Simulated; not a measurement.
# InAs: band edges, effective masses and transport

Wanted: the gap, valleys, effective masses and constant-relaxation-time transport of InAs.

Program: an electronic-structure code. Level of theory: DFT r2SCAN, scalar-relativistic, plane waves, PAW; PAW set soft_1. Results are calculated unless marked as measured.

## Step 1: The structure

Symmetry: F-43m, No. 216, cubic system. Conventional cell: a = 6.058 Å, b = 6.058 Å, c = 6.058 Å, α = 90.00°, β = 90.00°, γ = 90.00°. As has 4 In at 2.62 Å nearest. Nearest to In lie 4 As at 2.62 Å. Farther neighbours are not listed.

## Step 2: A first look on a coarse mesh

A cheap first run: it tells metal from semiconductor and sets the mesh and the occupations of what follows.

File input.yaml:

```yaml
crystal:
  lattice:
    - [0.0, 3.029, 3.029]
    - [3.029, 0.0, 3.029]
    - [3.029, 3.029, 0.0]
  atoms:
    - { symbol: As, position: [0.0, 0.0, 0.0] }
    - { symbol: In, position: [0.25, 0.25, 0.25] }
kpoints:
  mp_grid: { grid: [6, 6, 6] }
hamiltonian:
  xc: r2scan
  pseudopotentials: { kind: paw, paw: { folder: soft_1 } }
scf:
  occupations: { method: gaussian, width: 0.1 }
output:
  forces: true
  stress: true
  eigenvalues: true
```

The run is started by

```
$ dft run input.yaml --threads 4 --pin off --max-ram 9216MiB --backend cpu --events-out ev --progress --plain --runs-dir out
```

Numbers of over 12 decimals in the logs are rounded to 6 here.

The program printed:

```text
Engine: dft, x86_64-unknown-linux-gnu
Pseudopotentials: kind: paw
Pseudopotential: As, paw, valence charge 15, recommended cutoff 500 eV (meta_gga), soft_1/As.paw
Pseudopotential: In, paw, valence charge 13, recommended cutoff 500 eV (meta_gga), soft_1/In.paw
Functional definition: r2SCAN
  parameter k0 = 0.174
  parameter k1 = 0.065
  parameter a1 = 4.9479
  exchange = r2scan_x(k0 = k0, k1 = k1, a1 = a1)
  correlation = r2scan_c
Crystal: 2 atoms, lattice volume = 55.581 Å³
Basis set: ecut = 500 eV, 1411 PW (Γ), exchange–correlation on 128×128×128 points (64 copies of the dense FFT grid, shifted against one another)
Bands: 18, of which v1, the nominal top of the filled ones, is band 14 counted from 1 (13 counted from 0)
Symmetry: 24 space group operations
Space group: F-43m (ITA 216), of the structure as read, at distance tolerance 3.8e-5 Å
k-points: 16 of 216 (time reversal used)
Non-local potential: As, projectors of the file, l = 0: 2, l = 1: 2, l = 2: 3, l = 3: 1
Non-local potential: In, projectors of the file, l = 0: 2, l = 1: 2, l = 2: 2, l = 3: 1
PAW form: soft (Blöchl's): semilocal exchange-correlation on the pseudo side does not see the compensation charge
PAW frozen core: As, regenerated for the run's functional (the file was generated under x = pbe(κ = 0.804, μ = 0.219515), c = pbe(β = 0.066725))
PAW frozen core: In, regenerated for the run's functional (the file was generated under x = pbe(κ = 0.804, μ = 0.219515), c = pbe(β = 0.066725))
PAW one-centre angular grid: As, 590 points (default); XC on 160 Gauss nodes
PAW one-centre angular grid: In, 590 points (default); XC on 160 Gauss nodes
Initial density: superposition of atomic densities (chi_scale 0.1, normalization cell, long waves kept (reshape's long-wave potential 0.00 eV rms))
Initial wavefunctions: pseudopotential atomic-orbital guess
Functional: x = r2scan, c = r2scan; τ floored in thin density (d = 2e-4 eV/Å³)
iter 1 solved again at ethr=1.71e-3 eV; its pass at ethr=3.10e-3 eV (dr2=4.80e-1 eV) is discarded
SCF iter   1: F=—  HF=-10477.216509 eV  |F-HF|=—  |Δ(HF+E_count)|=         —  Δρ=3.27e-2  dr2=4.83e-1  dr2_τ=1.19e-2  ethr=1.71e-3  ⟨swp⟩=1.0  Hψ=1816  notcnv=0
preconditioner: auto → none  [insulator: Δε(μ)=0.149 eV  Ē_g=15.559 eV  σ=0.100 eV  W_gap=0.68  n_scr=14 (ndim 8)  ℏωp=21.1 eV  f_vac=0.009  D(μ)=0.10/eV (n_scr^D=0)  ε∞_Penn≈2.8]
SCF iter   2: F=—  HF=-10477.219775 eV  |F-HF|=—  |Δ(HF+E_count)|=   3.27e-3  Δρ=1.53e-2  dr2=8.76e-2  dr2_τ=1.11e-3  ethr=1.71e-3  ⟨swp⟩=2.2  Hψ=392  notcnv=0
SCF iter   3: F=—  HF=-10477.229416 eV  |F-HF|=—  |Δ(HF+E_count)|=   9.64e-3  Δρ=2.64e-3  dr2=6.34e-3  dr2_τ=1.64e-4  ethr=3.13e-4  ⟨swp⟩=2.0  Hψ=584  notcnv=0
SCF iter   4: F=—  HF=-10477.226559 eV  |F-HF|=—  |Δ(HF+E_count)|=   2.86e-3  Δρ=7.88e-4  dr2=2.09e-4  dr2_τ=6.48e-6  ethr=2.27e-5  ⟨swp⟩=2.0  Hψ=512  notcnv=0
SCF iter   5: F=—  HF=-10477.226585 eV  |F-HF|=—  |Δ(HF+E_count)|=   2.52e-5  Δρ=2.37e-4  dr2=1.04e-5  dr2_τ=4.02e-7  ethr=7.47e-7  ⟨swp⟩=2.0  Hψ=432  notcnv=0
SCF iter   6: F=—  HF=-10477.226590 eV  |F-HF|=—  |Δ(HF+E_count)|=   5.78e-6  Δρ=6.61e-5  dr2=1.05e-6  dr2_τ=3.19e-8  ethr=3.72e-8  ⟨swp⟩=2.0  Hψ=513  notcnv=0
SCF iter   7: F=-10477.226591 eV  HF=-10477.226591 eV  |F-HF|=2.56e-9  |Δ(HF+E_count)|=   3.86e-7  Δρ=3.55e-6  dr2=9.08e-9  dr2_τ=1.29e-10  ethr=3.57e-10  ⟨swp⟩=4.2  Hψ=1520  notcnv=0
SCF 1 converged in 7 iterations: F = -10477.226591 eV  dr2 = 9.08e-9
  greatest PAW one-centre occupation: 0.999 electrons in one spin orbital (limit 2), on the As atom at site 0 (counted from 0), in its partial waves of l = 2
SCF converged after 7 iterations
Free energy (F): -10477.226591 eV
Harris-Foulkes:  -10477.226591 eV  (|F-HF|=2.56e-9)
Internal energy: -10477.226317 eV  (E = F + TS)
E sigma→0 (E₀):  -10477.226454 eV
Entropy (-TS):   -0.000273 eV (-0.137 meV/atom)
Fermi energy:    7.504937 eV
--- Per-component energies (eV) ---
  E_band       = -336.902117
  E_kinetic    = 316.665835
  E_local      = -3487.274071  (includes V_loc(G=0)·N_el)
  E_nonlocal   = -65.644447
  E_hartree    = 1736.847600
  E_xc         = -197.671257
  E_vxc        = -172.930812  (∫ρ·V_xc dr)
  E_paw        = -6261.038519  (= ΣΔE_a)
  E_vpaw       = -412.045125  (= ΣTr[D̂ρ^β])
  E_aug_tail   = -0.000055  (compensation charges beyond the density's cutoff)
  E_vtau       = 10.635172  (kinetic-family band-sum trace: ∫τ·v_τ [+ j·A + Jᵃ·Aᵃ] dr)
  E_ewald      = -2518.619559
  E_core_change = -0.491845  (= ΣΔE_core)
  E_smearing   = -0.000273  (= −TS)
  E_closure    = 0.000000  (closes the sum)
  Σ components = -10477.226591   (vs F -10477.226591, Δ=0.00e0)
--- Forces (eV/Å), atoms counted from 1 ---
  atom   1  As     0.00000000    -0.00000000     0.00000000
  atom   2  In    -0.00000000     0.00000000    -0.00000000
  max |Σ_I F_I| component: 2.15e-16 eV/Å
--- Stress (GPa, compression-positive) ---
        1.502440       0.000000      -0.000000
       -0.000000       1.502440       0.000000
       -0.000000       0.000000       1.502440
  P = ⅓ Tr σ = 1.5024 GPa (15.024 kbar)
--- Band table (eV; the first three rows and the last of 16) ---
  k-point 0: bands = [... 10 lower, -4.8801, 7.3772, 7.3772, 7.3772, 7.5931, 11.6524, 11.6524, 11.6524]
  k-point 1: bands = [... 10 lower, -4.5858, 4.9350, 7.0613, 7.0613, 8.9605, 12.0727, 12.1065, 12.1065]
  k-point 2: bands = [... 10 lower, -3.8570, 2.6000, 6.5720, 6.5720, 8.8427, 12.4725, 12.4725, 13.9627]
  k-point 15: bands = [... 10 lower, -2.7572, 1.5793, 4.5148, 4.5848, 10.7817, 11.1486, 14.3006, 14.8402]
```

Wall time 3.8 s (4 threads of Intel Xeon at 2.50GHz (Skylake/Cascade Lake), shared host); peak memory 0.49 GiB.

This step gave:

- free energy: -10477.2266 eV
- energy at zero smearing: -10477.2265 eV
- pressure: 1.502 GPa
- energy per atom: -5238.6132 eV
- volume per atom: 27.79 Å³/atom
- VBM k: 0, 0, 0
- CBM k: 0, 0, 0
- gap on the ground-state mesh: 0.2158 eV
- direct gap on the ground-state mesh: 0.2158 eV

The cell starts compressed (1.5 GPa), and the mesh shows a gap of 0.22 eV.

## Step 3: Relaxing the structure

Band edges move by tens of meV for each per cent of volume, so cell and ions are relaxed before anything is read from the bands.

input.yaml, the sections that differ from step 2:

```yaml
kpoints:
  mp_grid: { grid: [8, 8, 8] }
scf:
  occupations: { method: gaussian, width: 0.01 }
relax:
  adjacent_minimum: "off"
  f_tol: 0.005
  max_steps: 80
  cell: { stress_tol: 0.05 }
# crystal, hamiltonian, output: as in step 2
```

The program printed:

```text
[...]
Crystal: 2 atoms, lattice volume = 55.581 Å³
Basis set: ecut = 500 eV, 1411 PW (Γ), exchange–correlation on 128×128×128 points (64 copies of the dense FFT grid, shifted against one another)
Bands: 18, of which v1, the nominal top of the filled ones, is band 14 counted from 1 (13 counted from 0)
Symmetry: 24 space group operations
[...]
k-points: 29 of 512 (time reversal used)
[...]
SCF iter   7: F=-10477.240027 eV  HF=-10477.240027 eV  |F-HF|=9.99e-10  |Δ(HF+E_count)|=   3.50e-7  Δρ=3.43e-6  dr2=8.50e-9  dr2_τ=1.20e-10  ethr=3.57e-10  ⟨swp⟩=3.0  Hψ=2245  notcnv=0
SCF 1 converged in 7 iterations: F = -10477.240027 eV  dr2 = 8.50e-9
[...]
relax step   1: F+E_penalty+E_count = -10477.24002686 eV  Δ(F+E_penalty+E_count) = +0.000e0 eV  max|allowed force component| = 1.044e-16 eV/Å  Δτ_max = 0.0000 Å  P = +1.497 GPa  Ω = 55.581 Å³  (7 SCF iters, dr2 threshold 1.00e-7 eV, accepted)
Crystal: 2 atoms, lattice volume = 57.552 Å³
Basis set: ecut = 500 eV, 1459 PW (Γ), exchange–correlation on 128×128×128 points (64 copies of the dense FFT grid, shifted against one another)
[...]
SCF iter   6: F=-10477.245068 eV  HF=-10477.245068 eV  |F-HF|=1.44e-8  |Δ(HF+E_count)|=   2.53e-7  Δρ=6.19e-6  dr2=2.58e-8  dr2_τ=3.35e-10  ethr=7.14e-10  ⟨swp⟩=3.4  Hψ=1918  notcnv=0
SCF 2 converged in 6 iterations: F = -10477.245068 eV  dr2 = 2.58e-8
relax step   2: F+E_penalty+E_count = -10477.24506766 eV  Δ(F+E_penalty+E_count) = -5.041e-3 eV  max|allowed force component| = 5.611e-17 eV/Å  Δτ_max = 0.0000 Å  P = -0.585 GPa  Ω = 57.552 Å³  energy of the carried Pulay correction = -1.326e-4 eV  (6 SCF iters, dr2 threshold 2.00e-7 eV, accepted)
Crystal: 2 atoms, lattice volume = 56.984 Å³
[...]
SCF iter   5: F=-10477.246205 eV  HF=-10477.246205 eV  |F-HF|=9.74e-8  |Δ(HF+E_count)|=   5.31e-8  Δρ=1.45e-5  dr2=1.79e-7  dr2_τ=2.41e-9  ethr=7.14e-10  ⟨swp⟩=5.1  Hψ=2339  notcnv=0
SCF 3 converged in 5 iterations: F = -10477.246205 eV  dr2 = 1.79e-7
relax step   3: F+E_penalty+E_count = -10477.24620469 eV  Δ(F+E_penalty+E_count) = -1.137e-3 eV  max|allowed force component| = 3.536e-17 eV/Å  Δτ_max = 0.0000 Å  P = -0.029 GPa  Ω = 56.984 Å³  energy of the carried Pulay correction = -9.486e-5 eV  (5 SCF iters, dr2 threshold 2.00e-7 eV, accepted)
[...]
SCF iter   6: F=-10477.246301 eV  HF=-10477.246301 eV  |F-HF|=5.46e-12  |Δ(HF+E_count)|=  9.04e-10  Δρ=8.73e-8  dr2=6.00e-12  dr2_τ=1.33e-13  ethr=1.00e-12  ⟨swp⟩=4.1  Hψ=2485  notcnv=0
SCF 4 converged in 6 iterations: F = -10477.246301 eV  dr2 = 6.00e-12
relax step   4: F+E_penalty+E_count = -10477.24630096 eV  Δ(F+E_penalty+E_count) = -9.627e-5 eV  max|allowed force component| = 6.276e-17 eV/Å  Δτ_max = 0.0000 Å  P = -0.027 GPa  Ω = 56.984 Å³  stress off target by 2.72e-2 GPa  SCF on the basis re-selected at this cell (its energy is not comparable with the rows above)  (6 SCF iters)
basis re-selected at this cell: Δ(F+E_penalty+E_count) = -9.627e-5 eV, ΔP = +0.001 GPa vs the last step (what re-selecting the basis moved, of the pressure what is left beyond the Pulay correction that the steps carried, after the strain that the cell walked since its last selection, with what the two solves' SCF thresholds leave and, on support functions, any second-order correction that the steps lacked; it is no m [...]
SCF converged after 6 iterations
Free energy (F): -10477.246301 eV
[...]
Internal energy: -10477.246301 eV  (E = F + TS)
E sigma→0 (E₀):  -10477.246301 eV
Fermi energy:    7.088362 eV
[...]
--- Stress (GPa, compression-positive) ---
       -0.027242       0.000000       0.000000
        0.000000      -0.027242       0.000000
        0.000000       0.000000      -0.027242
  P = ⅓ Tr σ = -0.0272 GPa (-0.272 kbar)
--- Band table (eV; the first three rows and the last of 29) ---
  k-point 0: bands = [... 10 lower, -5.0485, 7.0474, 7.0474, 7.0474, 7.1281, 11.3118, 11.3118, 11.3118]
  k-point 1: bands = [... 10 lower, -4.8878, 5.2478, 6.8623, 6.8623, 8.3711, 11.4476, 11.5893, 11.5893]
  k-point 2: bands = [... 10 lower, -4.4491, 3.4020, 6.4917, 6.4917, 8.5761, 12.0239, 12.0239, 12.5387]
  k-point 28: bands = [... 10 lower, -3.0246, 1.3947, 4.1437, 4.2478, 11.5112, 11.6286, 12.4608, 13.5417]
--- Relaxed structure (3 steps of the walk, 3 accepted, 1 SCFs on fresh bases) ---
  F+E_penalty+E_count = -10477.24630096 eV   max|allowed force component| = 6.276e-17 eV/Å   (the final SCF, on the basis selected at the relaxed cell)
  cell:  # Å, volume = 56.9843 Å³
    - [0, 3.054277, 3.054277]
    - [3.054277, 0, 3.054277]
    - [3.054277, 3.054277, 0]
  atoms:
    - { symbol: As, position: [0, 0, 0] }
    - { symbol: In, position: [0.250000, 0.250000, 0.250000] }
```

It took 21 s on 4 threads; peak memory 0.53 GiB; 72 s of CPU time.

Relaxation path:

```csv
step,energy less that of the first step (eV),largest force component (eV/Å),pressure (GPa),volume (Å³)
1,0.0000,0.0000,1.50,55.58
2,-0.0050,0.0000,-0.58,57.55
3,-0.0062,0.0000,-0.03,56.98
4*,-0.0063,0.0000,-0.03,56.98
```

Relaxation steps marked * repeat the geometry before them on a plane-wave basis chosen anew for their cell, so energy and pressure can jump there.

The run keeps the 24 symmetry operations that it works with, so distortions that break them were not tested.

```csv
"conventional cell, symmetrised",before,after,change
a (Å),6.058,6.109,+0.8 %
b (Å),6.058,6.109,+0.8 %
c (Å),6.058,6.109,+0.8 %
volume (Å³/atom),27.79,28.49,+2.5 %
```

Final coordinates:

```xyz
2
Lattice="0.0000 3.0543 3.0543 3.0543 0.0000 3.0543 3.0543 3.0543 0.0000" Properties=species:S:1:pos:R:3 pbc="T T T"
As    0.0000    0.0000    0.0000
In    1.5271    1.5271    1.5271
```

Numbers from this step:

* free energy: -10477.2463 eV
* pressure: -0.02724 GPa
* energy per atom: -5238.6232 eV
* volume per atom: 28.49 Å³/atom
* gap on the ground-state mesh: 0.08070 eV
* direct gap on the ground-state mesh: 0.08070 eV

The relaxation ends with a pressure of -0.03 GPa.

## Step 4: Tight relaxation

The runs that follow take small differences, which need a base closer to rest than an ordinary relaxation gives.

input.yaml, the sections that differ from step 3:

```yaml
crystal:
  lattice:
    - [0.0, 3.0542771124, 3.0542771124]
    - [3.0542771124, 0.0, 3.0542771124]
    - [3.0542771124, 3.0542771124, 0.0]
  atoms:
    - { symbol: As, position: [0.0, 0.0, 0.0] }
    - { symbol: In, position: [0.25, 0.25, 0.25] }
relax:
  adjacent_minimum: "off"
  f_tol: 0.001
  max_steps: 60
  cell: { stress_tol: 0.01 }
# kpoints, hamiltonian, scf, output: as in step 3
```

The program printed:

```text
[...]
Crystal: 2 atoms, lattice volume = 56.984 Å³
Basis set: ecut = 500 eV, 1459 PW (Γ), exchange–correlation on 128×128×128 points (64 copies of the dense FFT grid, shifted against one another)
Bands: 18, of which v1, the nominal top of the filled ones, is band 14 counted from 1 (13 counted from 0)
Symmetry: 24 space group operations
[...]
k-point 28: bands = [... 10 lower, -3.0195, 1.3989, 4.1478, 4.2519, 11.5194, 11.6349, 12.4682, 13.5481]
--- Relaxed structure (3 steps of the walk, 3 accepted, 1 SCFs on fresh bases) ---
[...]
cell:  # Å, volume = 56.9575 Å³
    - [0, 3.053798, 3.053798]
    - [3.053798, 0, 3.053798]
    - [3.053798, 3.053798, 0]
  atoms:
    - { symbol: As, position: [0, 0, 0] }
    - { symbol: In, position: [0.25, 0.25, 0.25] }
[key lines of the parts left out:]
SCF converged after 5 iterations
Free energy (F): -10477.246305 eV
Fermi energy:    7.095667 eV
P = ⅓ Tr σ = -0.0001 GPa (-0.001 kbar)
```

Wall time 24 s (4 threads); peak memory 0.54 GiB; 84 s of CPU time.

Little changed from the start: no atom moved by 0.005 Å and no cell edge by 0.1 %.

Numbers from this step:

| Property | Result |
| --- | --- |
| pressure | -6.94e-5 GPa |
| volume per atom | 28.48 Å³/atom |
| gap on the ground-state mesh | 0.08328 eV |
| direct gap on the ground-state mesh | 0.08328 eV |

Between step 3 and this run (other force threshold) the value for the gap on the ground-state mesh moves from 0.0807 eV to 0.0833 eV.

## Step 5: Bands over the whole zone

Transport needs the bands over the whole zone. They are solved at fixed density on 16×16×16 points, with empty bands.

File input.yaml:

```yaml
crystal:
  lattice:
    - [0.0, 3.0537979204, 3.0537979204]
    - [3.0537979204, 0.0, 3.0537979204]
    - [3.0537979204, 3.0537979204, 0.0]
  atoms:
    - { symbol: As, position: [0.0, 0.0, 0.0] }
    - { symbol: In, position: [0.25, 0.25, 0.25] }
kpoints:
  mp_grid: { grid: [8, 8, 8] }
  band_path:
    path:
      - [[0.0, 0.0, 0.0], [-0.5, -0.5, 0.0], [-0.375, -0.375, 0.25]]
      - [[-0.375, 0.0, 0.375], [0.0, 0.0, 0.0], [0.0, 0.0, 0.5], [-0.5, -0.25, 0.25], [-0.5, -0.5, 0.0]]
    npoints: 8
hamiltonian:
  xc: r2scan
  pseudopotentials: { kind: paw, paw: { folder: soft_1 } }
scf:
  occupations: { method: gaussian, width: 0.01 }
  n_extra_bands: 8
output:
  eigenvalues: true
  boltztrap: { nscf_kmesh: [16, 16, 16] }
checkpoint:
  read: start.run
  write: ck
  compress: false
  write_wavefunctions: false
  write_every: 100000
```

The program printed:

```text
[...]
Crystal: 2 atoms, lattice volume = 56.957 Å³
Basis set: ecut = 500 eV, 1459 PW (Γ), exchange–correlation on 128×128×128 points (64 copies of the dense FFT grid, shifted against one another)
Bands: 22, of which v1, the nominal top of the filled ones, is band 14 counted from 1 (13 counted from 0)
Symmetry: 24 space group operations
[...]
k-points: 29 of 512 (time reversal used)
[...]
SCF iter   2: F=-10477.246305 eV  HF=-10477.246305 eV  |F-HF|=3.64e-12  |Δ(HF+E_count)|=   4.55e-8  Δρ=1.49e-7  dr2=1.61e-11  dr2_τ=2.46e-12  ethr=1.00e-12  ⟨swp⟩=5.4  Hψ=2366  notcnv=0
SCF 1 converged in 2 iterations: F = -10477.246305 eV  dr2 = 1.61e-11
[...]
NSCF: frozen V_eff on 50 k-points
[...]
SCF converged after 2 iterations
Free energy (F): -10477.246305 eV
[...]
Internal energy: -10477.246305 eV  (E = F + TS)
E sigma→0 (E₀):  -10477.246305 eV
Fermi energy:    7.095667 eV
[...]
--- Band table (eV; the first three rows and the last of 29) ---
  k-point 0: bands = [... 10 lower, -5.0455, 7.0534, 7.0534, 7.0534, 7.1367, 11.3181, 11.3181, 11.3181, ... 4 higher]
  k-point 1: bands = [... 10 lower, -4.8846, 5.2540, 6.8682, 6.8682, 8.3789, 11.4543, 11.5958, 11.5958, ... 4 higher]
  k-point 2: bands = [... 10 lower, -4.4456, 3.4072, 6.4973, 6.4973, 8.5835, 12.0305, 12.0305, 12.5463, ... 4 higher]
  k-point 28: bands = [... 10 lower, -3.0195, 1.3989, 4.1478, 4.2519, 11.5194, 11.6349, 12.4682, 13.5481, ... 4 higher]
```

The job ended after 20 s (4 threads; peak memory 0.51 GiB; 72 s of CPU time).

Electronic bands along the path, in eV, zero at the Fermi level of the run; v1 is the highest filled band, c1 the lowest empty one:

```csv
point,v3,v2,v1,c1,c2,c3,c4
Γ,-0.04,-0.04,-0.04,0.04,4.22,4.22,4.22
halfway,-3.69,-1.44,-1.44,2.55,3.01,6.60,6.60
X,-5.84,-2.33,-2.33,1.84,2.31,9.59,9.70
halfway,-5.80,-2.73,-2.24,2.10,2.93,8.64,8.97
U,-5.70,-3.25,-1.96,2.38,4.52,7.70,7.78
jump to K,-5.70,-3.25,-1.96,2.38,4.52,7.70,7.78
halfway,-4.08,-2.01,-0.61,2.58,4.78,5.11,5.45
Γ,-0.04,-0.04,-0.04,0.04,4.22,4.22,4.22
halfway,-3.69,-0.60,-0.60,1.49,4.93,4.93,5.45
L,-5.76,-1.01,-1.01,1.21,4.99,4.99,7.20
halfway,-5.62,-2.72,-1.65,3.03,4.36,6.11,7.41
W,-5.70,-2.95,-2.84,4.42,4.54,5.37,6.45
halfway,-5.77,-2.66,-2.61,2.75,3.15,7.72,8.04
X,-5.84,-2.33,-2.33,1.84,2.31,9.59,9.70
```

The electronic bands as a text plot (rows in eV, shown from -5.8 to 4.2 only):

```
    4.0 |++              +         +++++                ++ ++
    3.6 |  ++                                          +    +
    3.2 |    +++        +                             +      +
    2.8 |    ++++++    +   ++++++                            ++
    2.3 |       ++ ++++ +++      ++                  +        +++
    1.9 |  ++     ++++++                            +          ++
    1.5 |                          ++      +++++  ++
    1.1 | +                          +   ++     ++
    0.7 |                               +
    0.2 |+                            ++
   -0.2 |**                      **********
   -0.6 |  **                   *  **      ****
   -1.0 | *  *                **     *  *      ******
   -1.4 |     **            **   **               ** *
   -1.9 |  **   **       ***    *        **         * **
   -2.3 |         *******          **                *  *      **
   -2.7 |    *         **     **           *          *  ******
   -3.1 |                ** **   **                    *****
   -3.5 |     **           *                *
   -4.0 |                       *
   -4.4 |       **                           **
   -4.8 |                     **
   -5.2 |         *         **                 *
   -5.6 |          *********                    *****************
         Γ           X  U|K            Γ         L        W     X
```

The path shows a direct gap of 0.08 eV (valence top at Γ, conduction bottom at Γ).

(Continued in part 2 of 2.)

[Launcher and loader lines and one remark on files are left out of these logs.]

[Logs are printed without paths, hosts, clocks, repeated set-up lines and the standing remarks that a program may print on its own settings, such as how far it seeks lower states.]

[Hosts, paths, dates, database ids (printed as entryN), source tags and the programs' standing remarks are cut or masked in the printed files.]
